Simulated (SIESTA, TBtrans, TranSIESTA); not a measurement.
**Green-function transport: Pd(111) with the stacking steps - + + -**

A study of how the conductance of Pd(111) with the stacking steps - + + - changes with the level of theory. The current runs along the third cell vector; the first and last atoms are layers of the leads.

Calculated with SIESTA 5.4.2, TranSIESTA 5.4.2 and TBtrans 5.4.2; PBE, numerical atomic orbitals (DZP), PseudoDojo norm-conserving files converted to PSML; other levels are named step by step, in the first sound run; inputs show where later runs differ.

In doubt: a PseudoDojo file used here is known to give poor structures and forces, which bears on pressures, cells, forces and phonons.

### 1. Starting point

The cell holds 16 atoms: 16 Pd. Its edges and angles: a = 2.786 Å, b = 2.786 Å, c = 36.396 Å, α = 90.0°, β = 90.0°, γ = 60.0°. Regions: left electrode layer, 3 atoms (3 Pd); scattering region, 10 atoms (10 Pd); right electrode layer, 3 atoms (3 Pd). The structure's axis is c.

As a file:

```
Pd
1.0
     2.78600    0.00000    0.00000
     1.39300    2.41275    0.00000
     0.00000    0.00000   36.39616
Pd
16
Cartesian
  0.0000 0.0000 1.1374
  1.3930 0.8042 3.4121
  2.7860 1.6085 5.6869
  0.0000 0.0000 7.9617
  1.3930 0.8042 10.2364
  2.7860 1.6085 12.5112
  1.3930 0.8042 14.7859
  2.7860 1.6085 17.0607
  0.0000 0.0000 19.3355
  2.7860 1.6085 21.6102
  0.0000 0.0000 23.8850
  1.3930 0.8042 26.1597
  2.7860 1.6085 28.4345
  0.0000 0.0000 30.7093
  1.3930 0.8042 32.9840
  2.7860 1.6085 35.2588
```

### 2. Bulk run of the lead

The half-infinite leads enter through self-energies, which come from the Hamiltonian of one bulk principal layer. This run also gives the lead's Fermi level, to which the junction is matched.

ELEC.fdf reads:

```
SystemLabel ELEC
NumberOfAtoms 3
NumberOfSpecies 1
%block ChemicalSpeciesLabel
  1 46 Pd
%endblock ChemicalSpeciesLabel
LatticeConstant 1.0 Ang
%block LatticeVectors
  2.786001 0.000000 0.000000
  1.393000 2.412747 0.000000
  0.000000 0.000000 6.824280
%endblock LatticeVectors
AtomicCoordinatesFormat Ang
%block AtomicCoordinatesAndAtomicSpecies
  0.000000 0.000000 1.137380 1
  1.393000 0.804249 3.412140 1
  2.786001 1.608498 5.686900 1
%endblock AtomicCoordinatesAndAtomicSpecies
XC.Functional GGA
XC.Authors PBE
PAO.BasisSize DZP
PAO.EnergyShift 0.01 Ry
PAO.SplitNorm 0.15
Mesh.Cutoff 300 Ry
ElectronicTemperature 300 K
Spin non-polarized
MaxSCFIterations 200
SCF.MustConverge true
SCF.DM.Tolerance 0.0001
SCF.H.Tolerance 0.001 eV
SCF.Mixer.Method Pulay
SCF.Mixer.Weight 0.05
SCF.Mixer.History 10
WriteMullikenPop 1
%block kgrid.MonkhorstPack
  10 0 0 0.0
  0 10 0 0.0
  0 0 14 0.0
%endblock kgrid.MonkhorstPack
Diag.ParallelOverK true
TS.HS.Save true
TS.DE.Save true
```

The run is started by

```bash
$ OMP_NUM_THREADS=1 mpirun -n 4 siesta ELEC.fdf > dzp.lead.out
```

Log:

```text
[set-up: chosen lines alone; mixer, timer, moment and ruler lines and repeats of a warning are left out throughout]
                           *  WELCOME TO SIESTA  *
reinit: Reading from file ELEC.fdf
reinit: System Label: ELEC
Semicore shell(s) with  8 electrons included in the valence for Pd
%block PAO.Basis                 # Define Basis set
# WARNING: This information might be incomplete!
Pd                    5                    # Species label, number of l-shells
 n=4   0   1                         # n, l, Nzeta
   2.568
   1.000
 n=5   0   2                         # n, l, Nzeta
   7.504      5.540
   1.000      1.000
 n=4   1   1                         # n, l, Nzeta
   2.914
   1.000
 n=5   1   1                         # n, l, Nzeta
   7.504
   1.000
 n=4   2   2                         # n, l, Nzeta
   4.908      3.224
   1.000      1.000
%endblock PAO.Basis
siesta: System type = bulk
initatomlists: Number of atoms, orbitals, and projectors:      3    57    54
redata: Spin configuration                          = none
redata: Mesh Cutoff                                 =   300.0000 Ry
redata: Max. number of SCF Iter                     =      200
Total number of electrons:    54.000000
siesta: k-grid: Number of k-points = 760
Attempting to read DM from file... Failed...
InitMesh: MESH = 30 x 30 x 72 = 64800
InitMesh: Mesh cutoff (required, used) =   300.000   307.647 Ry
[...]
iscf     Eharris(eV)        E_KS(eV)     FreeEng(eV)     dDmax    Ef(eV) dHmax(eV)
   scf:    1   -11043.822551   -11057.006564   -11057.020491  0.466799 -4.830338  2.651749
   scf:    2   -11057.279041   -11057.145696   -11057.159719  0.017934 -4.917323  2.316602
   scf:    3   -11057.750718   -11057.587485   -11057.602744  0.120568 -5.520230  0.020964
   scf:    4   -11057.587573   -11057.587562   -11057.602914  0.002097 -5.517537  0.024881
   scf:    5   -11057.587169   -11057.587368   -11057.602999  0.001502 -5.534714  0.002338
   scf:    6   -11057.587329   -11057.587354   -11057.602987  0.000699 -5.532113  0.014053
   scf:    7   -11057.587351   -11057.587355   -11057.603001  0.000566 -5.535559  0.002751
   scf:    8   -11057.587356   -11057.587356   -11057.602999  0.000130 -5.534805  0.005390
   scf:    9   -11057.587353   -11057.587355   -11057.603001  0.000260 -5.536613  0.000111
mix: Pulay -- inversion failed, > SVD [rank/size] 4 / 8
   scf:   10   -11057.587355   -11057.587355   -11057.603001  0.000006 -5.536642  0.000002
SCF Convergence by DM+H criterion
max |DM_out - DM_in|         :     0.0000058419
max |H_out - H_in|      (eV) :     0.0000022535
SCF cycle converged after 10 iterations
[...]
siesta: E_KS(eV) =           -11057.5874
[...]
Max    0.000001    constrained
[...]
siesta: Final energy (eV):
siesta:  Band Struct. =   -1772.192096
siesta:       Kinetic =    3703.167175
siesta:       Hartree =    2155.669527
siesta:         Edftu =       0.000000
siesta:       Eso     =       0.000000
siesta:    Ext. field =       0.000000
siesta:         Exch. =   -1627.857850
siesta:         Corr. =     -97.881818
siesta:     Bulk bias =       0.000000
siesta:   Exch.-corr. =   -1725.739668
siesta:  Ion-electron =   -8359.874570
siesta:       Ion-ion =   -6830.809819
siesta:       Ekinion =       0.000000
siesta: D3 dispersion =       0.000000
siesta:         Total =  -11057.587355
siesta:         Fermi =      -5.536642
[...]
WARNING: BASIS_ENTHALPY and BASIS_HARRIS_ENTHALPY files are deprecated. They will be removed in future releases.
[...]
Mulliken Atomic Populations:
Atom #   charge [q] valence [e]  Species
     1    -0.000000   18.000000  Pd
     2     0.000000   18.000000  Pd
     3     0.000000   18.000000  Pd
--------------------
 Total    -0.000000
[...]
Job completed
Job completed
```

Wall time 11 s (4 MPI ranks of Arm Neoverse V1, shared host); peak memory 0.73 GiB.

Numbers from this step:

- free energy: -11057.6030 eV
- Fermi energy: -5.537 eV
- orbitals: 57
- largest coupling past the next principal layer: 0 eV

SIESTA lists orbital radii in bohr. The longest on the lead's atoms, 7.50 bohr, is 3.97 Å, so two such orbitals overlap up to 7.94 Å; the nearest atoms of layers two apart are 9.24 Å apart. The projectors of the pseudopotentials let the Hamiltonian reach a little farther than the overlap.

A principal layer may touch only the next one. The stored Hamiltonian has no element past the next layer.

### 3. Self-consistent junction, 0 V, case PBE, DZP

This step: PBE, numerical atomic orbitals (DZP), PseudoDojo norm-conserving files converted to PSML; open system by non-equilibrium Green functions (TranSIESTA 5.4.2).

The scattering region is made self-consistent with the leads attached; the density comes from a contour in the complex plane, and the charge is free to flow in or out.

DEV.fdf reads:

```
SystemLabel DEV
NumberOfAtoms 16
NumberOfSpecies 1
%block ChemicalSpeciesLabel
  1 46 Pd
%endblock ChemicalSpeciesLabel
LatticeConstant 1.0 Ang
%block LatticeVectors
  2.786001 0.000000 0.000000
  1.393000 2.412747 0.000000
  0.000000 0.000000 36.396161
%endblock LatticeVectors
AtomicCoordinatesFormat Ang
%block AtomicCoordinatesAndAtomicSpecies
  0.000000 0.000000 1.137380 1
  1.393000 0.804249 3.412140 1
  2.786001 1.608498 5.686900 1
  0.000000 0.000000 7.961660 1
  1.393000 0.804249 10.236420 1
  2.786001 1.608498 12.511180 1
  1.393000 0.804249 14.785940 1
  2.786001 1.608498 17.060700 1
  0.000000 0.000000 19.335461 1
  2.786001 1.608498 21.610221 1
  0.000000 0.000000 23.884981 1
  1.393000 0.804249 26.159741 1
  2.786001 1.608498 28.434501 1
  0.000000 0.000000 30.709261 1
  1.393000 0.804249 32.984021 1
  2.786001 1.608498 35.258781 1
%endblock AtomicCoordinatesAndAtomicSpecies
XC.Functional GGA
XC.Authors PBE
PAO.BasisSize DZP
PAO.EnergyShift 0.01 Ry
PAO.SplitNorm 0.15
Mesh.Cutoff 300 Ry
ElectronicTemperature 300 K
Spin non-polarized
MaxSCFIterations 200
SCF.MustConverge true
SCF.DM.Tolerance 0.002
SCF.H.Tolerance 0.03 eV
TS.SCF.DM.Tolerance 0.0001
TS.SCF.H.Tolerance 2.205e-04 Ry
SCF.Mixer.Method Pulay
SCF.Mixer.Weight 0.05
SCF.Mixer.History 10
WriteMullikenPop 1
%block kgrid.MonkhorstPack
  10 0 0 0.0
  0 10 0 0.0
  0 0 2 0.0
%endblock kgrid.MonkhorstPack
%block TS.Elecs
  Left
  Right
%endblock TS.Elecs
%block TS.Elec.Left
  HS ELEC.TSHS
  DM-init bulk
  chemical-potential Left
  semi-inf-direction -A3
  electrode-position 1
  bulk true
  Eta 0.0001 eV
  Out-of-core true
  tbt.Out-of-core false
%endblock TS.Elec.Left
%block TS.Elec.Right
  HS ELEC.TSHS
  DM-init bulk
  chemical-potential Right
  semi-inf-direction +A3
  electrode-position end -1
  bulk true
  Eta 0.0001 eV
  Out-of-core true
  tbt.Out-of-core false
%endblock TS.Elec.Right
%block TS.ChemPots
  Left
  Right
%endblock TS.ChemPots
%block TS.ChemPot.Left
  mu V/2
  contour.eq
    begin
      C-Left
      T-Left
    end
%endblock TS.ChemPot.Left
%block TS.Contour.C-Left
  part circle
  from -110.0 eV + V/2 to -10 kT + V/2
  points 40
  method g-legendre
%endblock TS.Contour.C-Left
%block TS.Contour.T-Left
  part tail
  from prev to inf
  points 10
  method g-fermi
%endblock TS.Contour.T-Left
%block TS.ChemPot.Right
  mu -V/2
  contour.eq
    begin
      C-Right
      T-Right
    end
%endblock TS.ChemPot.Right
%block TS.Contour.C-Right
  part circle
  from -110.0 eV - V/2 to -10 kT - V/2
  points 40
  method g-legendre
%endblock TS.Contour.C-Right
%block TS.Contour.T-Right
  part tail
  from prev to inf
  points 10
  method g-fermi
%endblock TS.Contour.T-Right
TS.Elecs.Neglect.Principal true
TS.Contours.Eq.Pole 2.5 eV
%block TS.Contours.nEq
  neq
%endblock TS.Contours.nEq
%block TS.Contour.nEq.neq
  part line
  from -|V|/2 - 5 kT to |V|/2 + 5 kT
  delta 0.02 eV
  method mid-rule
%endblock TS.Contour.nEq.neq
Diag.ParallelOverK true
SaveElectrostaticPotential true
DM.UseSaveDM true
SolutionMethod transiesta
TS.Voltage 0 eV
TS.SCF.dQ.Converge false
TS.Contours.nEq.Eta 0.005 eV
```

The run is started by

```bash
$ OMP_NUM_THREADS=1 mpirun -n 4 siesta DEV.fdf > dzp.scf0.out
```

Log:

```text
[set-up: chosen lines alone; mixer, timer, moment and ruler lines and repeats of a warning are left out throughout]
                           *  WELCOME TO SIESTA  *
reinit: Reading from file DEV.fdf
reinit: System Label: DEV
Semicore shell(s) with  8 electrons included in the valence for Pd
# WARNING: This information might be incomplete!
siesta: System type = bulk
initatomlists: Number of atoms, orbitals, and projectors:     16   304   288
redata: Spin configuration                          = none
redata: Mesh Cutoff                                 =   300.0000 Ry
redata: Max. number of SCF Iter                     =      200
Total number of electrons:   288.000000
siesta: k-grid: Number of k-points = 116
Electrode: Left has very few k-points in the semi-infinite direction, at least 20 is recommended.
ts: Voltage                                         =    0.0000 Volts
ts: Electronic temperature                          =  300.000000 K
ts: Solution method                                 =    BTD
ts:           >> Electrodes <<
ts: >> Left
ts:   Semi-infinite direction for electrode         = negative wrt. E3
ts:   Chemical shift                                =    0.000000 eV
ts:   Electronic temperature                        =  300.000000 K
ts:   Bulk H, S in electrode region                 =    T
ts: >> Right
ts:   Semi-infinite direction for electrode         = positive wrt. E3
ts:   Chemical shift                                =    0.000000 eV
ts:   Electronic temperature                        =  300.000000 K
ts:   Bulk H, S in electrode region                 =    T
ts:            >> Residual contour <<
ts:    Number of poles                              =   16
ts:          >> Equilibrium contour <<
 Left principal cell is perfect!
 Right principal cell is perfect!
Attempting to read DM, EDM from TSDE file... Failed...
Attempting to read DM from file... Failed...
transiesta: Initialization run using siesta
InitMesh: MESH = 30 x 30 x 384 = 345600
InitMesh: Mesh cutoff (required, used) =   300.000   307.647 Ry
[...]
iscf     Eharris(eV)        E_KS(eV)     FreeEng(eV)     dDmax    Ef(eV) dHmax(eV)
   scf:    1   -58898.703682   -58970.080084   -58970.163755  0.466835 -4.834845 12.825248
   scf:    2   -57029.260174   -58335.432189   -58335.492971  0.188884 -4.561340500.281475
   scf:    3   -59153.453810   -58943.235513   -58943.321877  0.135739 -4.896458107.351496
   scf:    4   -58957.470960   -58951.880398   -58951.965116  0.025898 -4.862051 84.554747
   scf:    5   -58910.962438   -58961.272871   -58961.355850  0.084216 -5.225018 56.050675
   scf:    6   -58849.479646   -58915.283758   -58915.364137  0.101354 -5.778729139.064096
   scf:    7   -58964.521008   -58973.054124   -58973.138037  0.050759 -5.757420 11.922670
   scf:    8   -58972.603446   -58973.005137   -58973.089195  0.004026 -5.752757 16.425243
   scf:    9   -58971.551622   -58973.256587   -58973.340031  0.013672 -5.788787 10.859340
   scf:   10   -58973.145789   -58973.203482   -58973.286916  0.000972 -5.793271 11.805885
   scf:   11   -58973.779311   -58973.658674   -58973.742446  0.003940 -5.787896  1.736489
   scf:   12   -58973.641337   -58973.664937   -58973.748841  0.001468 -5.785712  1.346087
[... 77 further cycles ...]
ts-scf:   72   -66581.339698   -66581.372002   -66581.372002  0.001184 -5.825554  0.025623
ts-q:         D        E1        C1        E2        C2         dQ
ts-q:   179.575    53.576     0.425    53.576     0.424 -0.846E-04
ts-scf:   73   -66581.404284   -66581.388113   -66581.388113  0.000630 -5.825554  0.026656
ts-q:   179.576    53.576     0.425    53.576     0.424  0.136E-02
ts-scf:   74   -66581.479519   -66581.433614   -66581.433614  0.002835 -5.825554  0.030734
ts-q:   179.575    53.576     0.425    53.576     0.424  0.396E-03
ts-scf:   75   -66581.380573   -66581.407241   -66581.407241  0.000923 -5.825554  0.007613
ts-q:   179.575    53.576     0.425    53.576     0.424  0.657E-03
ts-scf:   76   -66581.430190   -66581.418678   -66581.418678  0.000381 -5.825554  0.005800
ts-q:   179.575    53.576     0.425    53.576     0.424  0.716E-03
ts-scf:   77   -66581.422490   -66581.420575   -66581.420575  0.000521 -5.825554  0.002787
ts-q:   179.575    53.576     0.425    53.576     0.424  0.614E-03
ts-scf:   78   -66581.423928   -66581.422267   -66581.422267  0.000296 -5.825554  0.007038
ts-q:   179.575    53.576     0.425    53.576     0.424  0.767E-03
ts-scf:   79   -66581.427830   -66581.425026   -66581.425026  0.000363 -5.825554  0.010132
ts-q:   179.575    53.576     0.425    53.576     0.424  0.750E-03
ts-scf:   80   -66581.420746   -66581.422889   -66581.422889  0.000192 -5.825554  0.007731
ts-q:   179.575    53.576     0.425    53.576     0.424  0.810E-03
ts-scf:   81   -66581.415653   -66581.419262   -66581.419262  0.000230 -5.825554  0.003290
ts-q:   179.575    53.576     0.425    53.576     0.424  0.794E-03
ts-scf:   82   -66581.416397   -66581.417832   -66581.417832  0.000040 -5.825554  0.003004
ts-q:   179.575    53.576     0.425    53.576     0.424  0.794E-03
ts-scf:   83   -66581.418244   -66581.418038   -66581.418038  0.000012 -5.825554  0.002752
SCF Convergence by DM+H criterion
max |DM_out - DM_in|         :     0.0000123412
max |H_out - H_in|      (eV) :     0.0027519121
     Q(TS) - Q(dev)          :     0.0007944874
SCF cycle converged after 83 iterations
[...]
siesta: E_KS(eV) =           -58973.6815
[...]
Max    0.078971    constrained
[...]
Max    0.078971    constrained
[...]
transiesta: Charge distribution, target =    288.00000
Total charge                  [Q]  :    288.00079
Device                        [D]  :    179.57545
Left                          [E1] :    53.57590
Left                 / device [C1] :     0.42497
Right                         [E2] :    53.57590
Right                / device [C2] :     0.42447
Other                         [O]  :      0.42410
Excess charge                [dQ]  :  7.94487E-04
[...]
siesta: Final energy (eV):
siesta:  Band Struct. =   -9534.778136
siesta:       Kinetic =   19751.985448
siesta:       Hartree =   11414.215983
siesta:         Edftu =       0.000000
siesta:       Eso     =       0.000000
siesta:    Ext. field =       0.000000
siesta:         Exch. =   -8682.113047
siesta:         Corr. =    -522.042188
siesta:     Bulk bias =       0.000000
siesta:   Exch.-corr. =   -9204.155235
siesta:  Ion-electron =  -44505.171676
siesta:       Ion-ion =  -36430.556019
siesta:       Ekinion =       0.000000
siesta: D3 dispersion =       0.000000
siesta:         Total =  -58973.681499
ts:         E-dN  =       0.000000
ts:     Band Stru =   -5968.550076
ts:       Kinetic =   12349.207114
ts:      Ion-elec =  -44710.129880
ts:         Total =  -66581.418038
siesta:         Fermi =      -5.825554
siesta: Atomic forces (eV/Ang):
siesta:      1   -0.000000    0.000000   -0.000413
siesta:      2    0.000002    0.000000   -0.016310
siesta:      3   -0.000018   -0.000010    0.021373
siesta:      4   -0.000003   -0.000002   -0.016619
siesta:      5   -0.000009   -0.000006   -0.078971
siesta:      6    0.000033    0.000019   -0.066910
siesta:      7   -0.000029   -0.000016    0.071765
siesta:      8   -0.000001    0.000000    0.000004
siesta:      9    0.000030    0.000016   -0.071771
siesta:     10   -0.000035   -0.000019    0.066888
siesta:     11    0.000010    0.000006    0.078704
siesta:     12    0.000009    0.000004   -0.004199
siesta:     13   -0.000006   -0.000003    0.016360
siesta:     14    0.000016    0.000009   -0.009275
siesta:     15    0.000002    0.000000    0.009188
siesta:     16   -0.000001    0.000000    0.000179
siesta: ----------------------------------------
siesta:    Tot    0.000001    0.000000   -0.000009
[...]
WARNING: BASIS_ENTHALPY and BASIS_HARRIS_ENTHALPY files are deprecated. They will be removed in future releases.
[...]
Mulliken Atomic Populations:
Atom #   charge [q] valence [e]  Species
     1     0.000001   17.999999  Pd
     2     0.000010   17.999990  Pd
     3    -0.000446   18.000446  Pd
     4     0.000312   17.999688  Pd
     5     0.000446   17.999554  Pd
     6    -0.000123   18.000123  Pd
     7    -0.000934   18.000934  Pd
     8     0.000730   17.999270  Pd
     9    -0.000937   18.000937  Pd
    10    -0.000133   18.000133  Pd
    11     0.000444   17.999556  Pd
    12    -0.000606   18.000606  Pd
    13     0.000625   17.999375  Pd
    14    -0.000118   18.000118  Pd
    15    -0.000066   18.000066  Pd
    16     0.000000   18.000000  Pd
--------------------
 Total    -0.000794
[...]
Job completed
Job completed
```

Elapsed: 9.6 min, on 4 MPI ranks; peak memory 1.1 GiB.

Numbers from this step:

- orbitals: 304
- excess charge of the open region: 7.94e-4 e

The open region is not held to a fixed charge; it ends 7.9e-4 electron over neutrality, which is small.

(Part 1 of 4 ends here.)

[Logs are printed without paths, hosts, clocks, repeated set-up lines and the standing remarks that a program may print on its own settings, such as how far it seeks lower states.]

[Hosts, paths, dates, database ids (printed as entryN), source tags and the programs' standing remarks are cut or masked in the printed files.]

[The hand estimate by Mott's formula is printed only where it lies within 25 % of the full integral.]
